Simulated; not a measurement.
# RbH (model cell, started as wurtzite): phonon inputs changed, part 2 of 3

Wanted: the effect of changed and faulty phonon settings on RbH (model cell, started as wurtzite).

DFT PBEsol, scalar-relativistic, plane waves, PAW; PAW set soft_1.

So far. Step 2 (Linear response at the zone centre): Before it was imposed, the acoustic sum rule was missed by 8.7e-5 eV/Å² and the charge sum rule by 0.0012 e. Small misses are needed for a sound result but don't prove that mesh and cutoff are converged. The lowest optical mode is real, 54.7 cm⁻¹.

The structure was built from a prototype and need not be the compound's stable phase.

### 3. Phonons on a q mesh

Stability and thermal properties need the whole zone. Linear response on a 3×3×2 q mesh gives force constants as far as a supercell of that size would, and the tensors from the zone-centre run are typed in so that the long-range dipole term is interpolated apart.

Input file input.yaml:

```yaml
crystal:
  lattice:
    - [4.9549762209, 0.0, 0.0]
    - [-2.4774881105, 4.2911352825, 0.0]
    - [0.0, 0.0, 5.8896700421]
  atoms:
    - { symbol: Rb, position: [0.3333333333, 0.6666666667, -0.0624519206] }
    - { symbol: Rb, position: [0.6666666667, 0.3333333333, 0.4375480794] }
    - { symbol: H, position: [0.3333333333, 0.6666666667, 0.4374519206] }
    - { symbol: H, position: [0.6666666667, 0.3333333333, 0.9374519206] }
kpoints:
  mp_grid: { grid: [6, 6, 4] }
hamiltonian:
  xc: pbesol
  pseudopotentials: { kind: paw, paw: { folder: soft_1 }, xc_functional: pbe }
scf:
  occupations: { method: fixed }
output:
  eigenvalues: true
phonons:
  method: dfpt
  qmesh: [3, 3, 2]
  temperatures: { t_max: 1000, t_step: 50 }
  qpath:
    path:
      - [[0.0, 0.0, 0.0], [0.5, 0.0, 0.0], [0.33333333, 0.33333333, 0.0], [0.0, 0.0, 0.0], [0.0, 0.0, 0.5], [0.5, 0.0, 0.5], [0.33333333, 0.33333333, 0.5], [0.0, 0.0, 0.5]]
      - [[0.5, 0.0, 0.5], [0.5, 0.0, 0.0]]
      - [[0.33333333, 0.33333333, 0.5], [0.33333333, 0.33333333, 0.0]]
    npoints: 10
  non_analytic_term:
    high_frequency_dielectric_tensor: [[2.5012, 0.0, 0.0], [0.0, 2.5012, 0.0], [0.0, 0.0, 2.6099]]
    born_effective_charges:
      - { species: Rb, tensor: [[0.9191, 0.0, 0.0], [0.0, 0.9191, 0.0], [0.0, 0.0, 1.0312]] }
      - { species: Rb, tensor: [[0.9191, 0.0, 0.0], [0.0, 0.9191, 0.0], [0.0, 0.0, 1.0312]] }
      - { species: H, tensor: [[-0.9191, 0.0, 0.0], [0.0, -0.9191, 0.0], [0.0, 0.0, -1.0312]] }
      - { species: H, tensor: [[-0.9191, 0.0, 0.0], [0.0, -0.9191, 0.0], [0.0, 0.0, -1.0312]] }
    source: "zone-centre run at this cell"
```

Command:

```bash
> dft run input.yaml --threads 4 --pin off --max-ram 10240MiB --backend cpu --events-out ev --progress --plain --runs-dir out
```

Numbers of over 12 decimals in the logs are rounded to 6 here.

The log of the run:

```text
Warning: phonons: the dynamical matrix that this run interpolates holds no multipole term above the dipole-dipole one, and a site of this crystal is no centre of inversion, so its interpolated transverse optical and acoustic branches and sound speeds can stay off near Gamma, and the density of states and the thermodynamics with them. What a run solves at a wave vector of phonons.qpoints, Gamma apart, where the deck admits one, is free of this, and under fd what a larger phonons.supercell samples
[...]
Crystal: 4 atoms, lattice volume = 125.229 Å³
Basis set: ecut = 420 eV, 2449 PW (Γ), exchange–correlation on 72×72×80 points (8 copies of the dense FFT grid, shifted against one another)
Bands: 14, of which v1, the nominal top of the filled ones, is band 10 counted from 1 (9 counted from 0)
Symmetry: 12 space group operations
k-points: 21 of 144 (time reversal used)
[...]
SCF iter   1: F=—  HF=-6466.861971 eV  |F-HF|=—  |Δ(HF+E_count)|=         —  Δρ=3.71e-2  dr2=3.03e0  ethr=3.10e-3  ⟨swp⟩=5.2  Hψ=1416  notcnv=0  defer=39
[...]
SCF iter  10: F=-6465.836228 eV  HF=-6465.836228 eV  |F-HF|=9.09e-13  |Δ(HF+E_count)|=  5.37e-11  Δρ=3.69e-8  dr2=2.52e-12  ethr=1.00e-12  ⟨swp⟩=9.9  Hψ=2015  notcnv=0
SCF 1 converged in 10 iterations: F = -6465.836228 eV  dr2 = 2.52e-12
[...]
NSCF: frozen V_eff on 21 k-points
[...]
DFPT response loops at q = (0, 0, 0) (fractional): preconditioner auto → none (the input reference at scf.mixing.eps_inf says where Resta's filter doesn't serve); β = 0.50; Broyden in place of MSR1
[...]
SCF converged after 10 iterations
Free energy (F): -6465.836228 eV
[...]
Internal energy: -6465.836228 eV  (E = F + TS)
E sigma→0 (E₀):  -6465.836228 eV
Fermi energy:    1.400011 eV
[...]
--- Band table (eV; the first three rows and the last of 21) ---
  k-point 0: bands = [... 6 lower, -8.6130, -8.4915, -0.2460, 0.8564, 6.4309, 6.9735, 6.9735, 7.0306]
  k-point 1: bands = [... 6 lower, -8.6361, -8.5785, 0.0589, 0.8915, 6.4005, 6.4571, 6.7618, 6.7618]
  k-point 2: bands = [... 6 lower, -8.6917, -8.6917, 0.6534, 0.6534, 6.1550, 6.1550, 6.8052, 6.8052]
  k-point 20: bands = [... 6 lower, -8.5340, -8.5340, 1.4000, 1.4000, 5.3825, 5.3825, 5.5106, 5.5106]
--- Phonons (Γ-DFPT): 4 representative perturbations + reference (Σ response iterations 12) ---
  ASR residual: 7.212e-5 → 0.000e0 eV/Å²; symmetrization residual: 4.091e-7 eV/Å²
  ASR residual per site (eV/Å²): 7.21e-5 7.21e-5 2.08e-5 2.08e-5
[...]
--- Phonons (arbitrary-q DFPT): 6 irreducible q on the 3×3×2 mesh ---
  q = [0.0000, 0.0000, 0.0000] (star 1, of the zone-centre solve; hermiticity 5.32e-7, symmetrization 4.57e-11): -0.00 0.00 0.00 54.74 54.74 86.37 440.42 513.16 513.16 524.16 524.16 567.83
  q = [0.0000, 0.0000, -0.5000] (star 1, 4 solved perturbations in 142 linear systems a pass and spin channel, the states on 47 of 144 k-point pairs; hermiticity 1.34e-5, symmetrization 1.81e-6): 40.80 40.80 40.80 40.80 72.99 72.99 522.96 522.96 522.96 522.96 670.70 670.70
  q = [0.0000, 0.3333, 0.0000] (star 6, 12 solved perturbations on 84 of 144 k-point pairs; hermiticity 4.46e-7, symmetrization 2.34e-7): 17.53 40.60 56.05 65.56 75.91 76.23 469.38 482.88 535.36 540.12 595.82 692.22
[...]
sum rule: each row above includes the acoustic sum rule's correction from the zone centre's row sums; it moved no ω² by more than (2.37 cm⁻¹)²
  mesh force constants: q→R imaginary residual 1.59e-16; ASR residual 7.212e-5 → 0.000e0 eV/Å²; symmetrization residual 1.776e-15 eV/Å²
  interpolated dispersion: 94 rows × 12 modes
  density of states and harmonic sums: on the 15×15×12 q-mesh, interpolated from the force constants of a 3×3×2 supercell (with the dipole–dipole term of supplied tensors)
  largest difference from the sums on the solved wave vectors: F 4.32e-2 eV, S 5.77e-5 and C_V 1.40e-5 eV/K
  zero-point energy: 0.231746 eV/cell   skipped modes (ω ≤ 0): 3   left out of the sums: 9.26e-5 of the cell's modes: C_V's classical limit lies that fraction below 3 k_B per atom; for a crystal, a wire or a layer, F and S can be off by more, and a phonons.interpolated_qmesh denser along its periods is the remedy for the sampling
```

Elapsed: 71 s, on 4 threads of Intel Xeon Platinum 8375C at 2.90GHz (Ice Lake), shared host; peak memory 0.98 GiB; 4.6 min of CPU time.

Numbers from this step:

```
sum-rule residual before enforcement                       : 7.21e-5 eV/Å²
lowest frequency on the path                               : 0 cm⁻¹
highest frequency on the path or at a solved wavevector    : 727.8 cm⁻¹
mean frequency                                             : 311.6 cm⁻¹
Debye temperature (second moment)                          : 752 K
logarithmic mean frequency                                 : 176.7 cm⁻¹
lowest mode on the q mesh (acoustic modes at Γ apart)      : 17.53 cm⁻¹
zero-point energy per atom                                 : 57.94 meV
heat capacity at 300 K                                     : 19.41 J/(mol atoms K)
vibrational entropy at 300 K                               : 32.36 J/(mol atoms K)
edges of the widest gap between branches, on path and mesh : 88.2, 440.4 cm⁻¹
```

Frequencies (cm⁻¹) solved at each irreducible wavevector; negative means imaginary. Frequencies by wavevector, by row:

| q in reciprocal lattice units | star | mode 1 | mode 2 | mode 3 | mode 4 | mode 10 | mode 11 | mode 12 |
| --- | --- | --- | --- | --- | --- | --- | --- | --- |
| 0 0 0 | 1 | 0 | 0 | 0 | 54.7 | 524.2 | 524.2 | 567.8 |
| 0 0 -0.5 | 1 | 40.8 | 40.8 | 40.8 | 40.8 | 523 | 670.7 | 670.7 |
| 0 0.3333 0 | 6 | 17.5 | 40.6 | 56 | 65.6 | 540.1 | 595.8 | 692.2 |
| 0 0.3333 -0.5 | 6 | 50.5 | 50.5 | 53.7 | 53.7 | 514.5 | 695.7 | 695.7 |
| 0.3333 0.3333 0 | 2 | 41.6 | 60.8 | 60.8 | 68.3 | 596.2 | 620.3 | 620.3 |
| 0.3333 0.3333 -0.5 | 2 | 50.7 | 50.7 | 71.1 | 71.1 | 548.2 | 683.3 | 683.3 |

Symmetry leaves 6 wavevectors to solve. The lowest mode among them, the acoustic zeros apart, lies at q = (0, 0.333, 0) and is real, 17.5 cm⁻¹.

### 4. Test: Raman on, field off

The change under test: Raman on, field off. Against the base run the input also has no q mesh and a cap on SCF iterations.

This step: DFT PBEsol, scalar-relativistic, plane waves, PAW.

input.yaml, the sections that differ from step 3:

```yaml
scf:
  occupations: { method: fixed }
  max_iter: 60
phonons:
  method: dfpt
  dielectric: false
  raman: true
# crystal, kpoints, hamiltonian, output: as in step 3
```

The log of the run:

```text
Error: invalid value for `phonons.raman`: set without dielectric: true under method: dfpt — Raman tensors are formed of the response to a field; remove raman, or set dielectric: true
```

Elapsed: 0.02 s, on 4 threads; peak memory 0.07 GiB.

The program refused the input before any cycle.

The program's message: “Error: invalid value for `phonons.raman`: set without dielectric: true under method: dfpt — Raman tensors are formed of the response to a field; remove raman, or set dielectric: true”

The fault put into the input: Raman tensors without the field response.

### 5. Test: response accuracy high

The change under test: response accuracy high. The key sets when the response loops end. Against the base run the input also has a 2×2×2 q mesh and its own field response in place of the typed tensors.

This step: DFT PBEsol, scalar-relativistic, plane waves, PAW; PAW set soft_1.

input.yaml, the sections that differ from step 4:

```yaml
scf:
  occupations: { method: fixed }
phonons:
  method: dfpt
  dielectric: true
  rigid_motions: translations
  qmesh: [2, 2, 2]
  temperatures: { t_max: 1000, t_step: 50 }
  qpath:
    path:
      - [[0.0, 0.0, 0.0], [0.5, 0.0, 0.0], [0.33333333, 0.33333333, 0.0], [0.0, 0.0, 0.0], [0.0, 0.0, 0.5], [0.5, 0.0, 0.5], [0.33333333, 0.33333333, 0.5], [0.0, 0.0, 0.5]]
      - [[0.5, 0.0, 0.5], [0.5, 0.0, 0.0]]
      - [[0.33333333, 0.33333333, 0.5], [0.33333333, 0.33333333, 0.0]]
    npoints: 10
  response_accuracy: high
# crystal, kpoints, hamiltonian, output: as in step 4
```

The log of the run:

```text
[...]
Crystal: 4 atoms, lattice volume = 125.229 Å³
Basis set: ecut = 420 eV, 2449 PW (Γ), exchange–correlation on 72×72×80 points (8 copies of the dense FFT grid, shifted against one another)
Bands: 14, of which v1, the nominal top of the filled ones, is band 10 counted from 1 (9 counted from 0)
Symmetry: 12 space group operations
k-points: 47 of 144 (irreducible under 2 space group operations, time reversal used)
[...]
SCF iter   1: F=—  HF=-6466.862070 eV  |F-HF|=—  |Δ(HF+E_count)|=         —  Δρ=3.71e-2  dr2=3.03e0  ethr=3.10e-3  ⟨swp⟩=5.4  Hψ=3175  notcnv=0  defer=90
[...]
SCF iter   9: F=-6465.836228 eV  HF=-6465.836228 eV  |F-HF|=5.46e-11  |Δ(HF+E_count)|=   7.89e-9  Δρ=1.78e-7  dr2=4.85e-11  ethr=1.00e-12  ⟨swp⟩=9.3  Hψ=5527  notcnv=0
SCF 1 converged in 9 iterations: F = -6465.836228 eV  dr2 = 4.85e-11
[...]
Bands: 11, of which v1, the nominal top of the filled ones, is band 10 counted from 1 (9 counted from 0)
k-points: 24 of 144 (irreducible under 4 space group operations, time reversal used)
[...]
Eigensolver: Dense (24 Hₖ)
SCF iter   1: F=—  HF=-6465.835173 eV  |F-HF|=—  |Δ(HF+E_count)|=         —  Δρ=1.09e-4  dr2=2.99e-6  ethr=1.00e-1
[...]
SCF iter   3: F=-6465.835178 eV  HF=-6465.835178 eV  |F-HF|=8.53e-9  |Δ(HF+E_count)|=   1.37e-6  Δρ=3.59e-6  dr2=7.00e-9  ethr=3.82e-9
SCF 1 converged in 3 iterations: F = -6465.835178 eV  dr2 = 7.00e-9
[...]
SCF converged after 9 iterations
Free energy (F): -6465.836228 eV
[...]
Internal energy: -6465.836228 eV  (E = F + TS)
E sigma→0 (E₀):  -6465.836228 eV
Fermi energy:    1.400008 eV
[...]
--- Band table (eV; the first three rows and the last of 47) ---
  k-point 0: bands = [... 6 lower, -8.6130, -8.4915, -0.2460, 0.8564, 6.4309, 6.9735, 6.9735, 7.0306]
  k-point 1: bands = [... 6 lower, -8.6361, -8.5785, 0.0589, 0.8915, 6.4005, 6.4571, 6.7618, 6.7618]
  k-point 2: bands = [... 6 lower, -8.6917, -8.6917, 0.6534, 0.6534, 6.1550, 6.1550, 6.8052, 6.8052]
  k-point 46: bands = [... 6 lower, -8.6466, -8.5586, 0.9558, 1.2350, 4.7398, 5.4909, 6.7196, 6.8256]
[...]
ASR residual: 8.824e-5 → 0.000e0 eV/Å²; symmetrization residual: 2.993e-9 eV/Å²
  ASR residual per site (eV/Å²): 8.82e-5 8.82e-5 4.50e-5 4.50e-5
[...]
ε∞ (high-frequency dielectric tensor):
        2.501197    -0.000000    -0.000000
       -0.000000     2.501197    -0.000000
       -0.000000    -0.000000     2.609449
  ε⁰ (static dielectric tensor: ions relaxed, cell fixed):
        5.032142    -0.000000    -0.000000
       -0.000000     5.032142    -0.000000
       -0.000000    -0.000000     6.932003
  ε⁰ − ε∞ (ionic part):
        2.530945    -0.000000    -0.000000
       -0.000000     2.530945    -0.000000
       -0.000000    -0.000000     4.322554
[...]
Born effective charges Z* (e; rows j = field, columns β = displacement):
    site 0:
         0.91918   -0.00000   -0.00000
        -0.00000    0.91918   -0.00000
        -0.00000   -0.00000    1.03098
    site 1:
         0.91918   -0.00000   -0.00000
        -0.00000    0.91918   -0.00000
        -0.00000   -0.00000    1.03098
    site 2:
        -0.91918    0.00000    0.00000
         0.00000   -0.91918    0.00000
         0.00000    0.00000   -1.03098
    site 3:
        -0.91918    0.00000    0.00000
         0.00000   -0.91918    0.00000
         0.00000    0.00000   -1.03098
  Z* charge neutrality: 4.376e-3 e pre-enforcement
  solved inside a basis spanned on kpoints, on 6×6×4 k-points, its susceptibility summed on 10×10×8: ε∞ is read to err by 6.1e-3, Z* by 1.1e-2 e (field_mesh: kpoints solves on kpoints); Z* is corrected for what the basis lacks
  optical modes at Γ without the LO–TO term, one row a degenerate level:
      ω (cm⁻¹)  modes    IR ((D/Å)²/amu)
         54.74      2             0.0000
         86.37      1             0.0000
        440.42      1            49.2292
        513.16      2            78.2628
        524.16      2             0.0000
        567.83      1             0.0000
  optical modes at Γ + LO–TO along q̂ = [1.0000, 0.0000, 0.0000]:
      ω (cm⁻¹)  modes    IR ((D/Å)²/amu)
         54.74      2             0.0000
         86.37      1             0.0000
        440.42      1            49.2292
        513.16      1            39.1314
        524.16      2             0.0000
        567.83      1             0.0000
        727.87      1            39.1314
  optical modes at Γ + LO–TO along q̂ = [0.0000, 1.0000, 0.0000]:
      ω (cm⁻¹)  modes    IR ((D/Å)²/amu)
         54.74      2             0.0000
         86.37      1             0.0000
        440.42      1            49.2292
        513.16      1            39.1314
        524.16      2             0.0000
        567.83      1             0.0000
        727.87      1            39.1314
  optical modes at Γ + LO–TO along q̂ = [0.0000, 0.0000, 1.0000]:
      ω (cm⁻¹)  modes    IR ((D/Å)²/amu)
         54.74      2             0.0000
         86.37      1             0.0000
        513.16      2            78.2628
        524.16      2             0.0000
        567.83      1             0.0000
        717.83      1            49.2292
--- Phonons (arbitrary-q DFPT): 4 irreducible q on the 2×2×2 mesh ---
[...]
interpolated dispersion: 94 rows × 12 modes
[...]
```

Run time: 41 s. Hardware: 4 threads; peak memory 0.93 GiB.

Numbers from this step:

| Quantity | Value |
| --- | --- |
| sum-rule residual before enforcement | 8.82e-5 eV/Å² |
| miss of the charge sum rule | 0.004376 e |
| estimated error of the dielectric tensor | 0.006116 |
| estimated error of the Born charges | 0.01101 e |
| highest frequency on the path or at a solved wavevector | 727.9 cm⁻¹ |
| mean frequency | 311.3 cm⁻¹ |
| Debye temperature (second moment) | 751 K |
| logarithmic mean frequency | 176.9 cm⁻¹ |
| mean static dielectric constant | 5.665 |
| top of the zone-centre spectrum with the field | 727.9 cm⁻¹ |
| lowest mode on the q mesh (acoustic modes at Γ apart) | 20.26 cm⁻¹ |
| zero-point energy per atom | 57.88 meV |
| heat capacity at 300 K | 19.42 J/(mol atoms K) |
| vibrational entropy at 300 K | 32.32 J/(mol atoms K) |
| edges of the widest gap between branches, on path and mesh | 88.3, 440.4 cm⁻¹ |

Frequencies (cm⁻¹) solved at each irreducible wavevector; negative means imaginary. Frequencies by wavevector, by row:

| q in reciprocal lattice units | star | mode 1 | mode 2 | mode 3 | mode 4 | mode 10 | mode 11 | mode 12 |
| --- | --- | --- | --- | --- | --- | --- | --- | --- |
| 0 0 0 | 1 | 0 | 0 | 0 | 54.7 | 524.2 | 524.2 | 567.8 |
| 0 0 -0.5 | 1 | 40.8 | 40.8 | 40.8 | 40.8 | 523 | 670.7 | 670.7 |
| 0 -0.5 0 | 3 | 20.3 | 51.1 | 66.4 | 68.9 | 536.2 | 626.5 | 668.3 |
| 0 -0.5 -0.5 | 3 | 53.5 | 53.5 | 54.8 | 54.8 | 511.7 | 697.4 | 697.4 |

Without the LO-TO term. Patterns of degenerate modes are one choice out of their space. The modes at Γ (shares of kinetic energy by element, %):

| mode | frequency (cm⁻¹) | symmetry | Rb % | H % |
| --- | --- | --- | --- | --- |
| 1 | 0.0 | acoustic | 99 | 1 |
| 2 | 0.0 | acoustic | 99 | 1 |
| 3 | 0.0 | acoustic | 99 | 1 |
| 4 | 54.7 | E2 | 99 | 1 |
| 5 | 54.7 | E2 | 99 | 1 |
| 6 | 86.4 | B1 | 100 | 0 |
| 7 | 440.4 | A1 | 1 | 99 |
| 8 | 513.2 | E1 | 1 | 99 |
| 9 | 513.2 | E1 | 1 | 99 |
| 10 | 524.2 | E2 | 1 | 99 |
| 11 | 524.2 | E2 | 1 | 99 |
| 12 | 567.8 | B1 | 0 | 100 |

With response accuracy high the modes at Γ move by less than 0.1 cm⁻¹.

(Part 2 of 3 ends here.)

[Logs are printed without paths, hosts, clocks, repeated set-up lines and the standing remarks that a program may print on its own settings, such as how far it seeks lower states.]

[Hosts, paths, dates, database ids (printed as entryN), source tags and the programs' standing remarks are cut or masked in the printed files.]
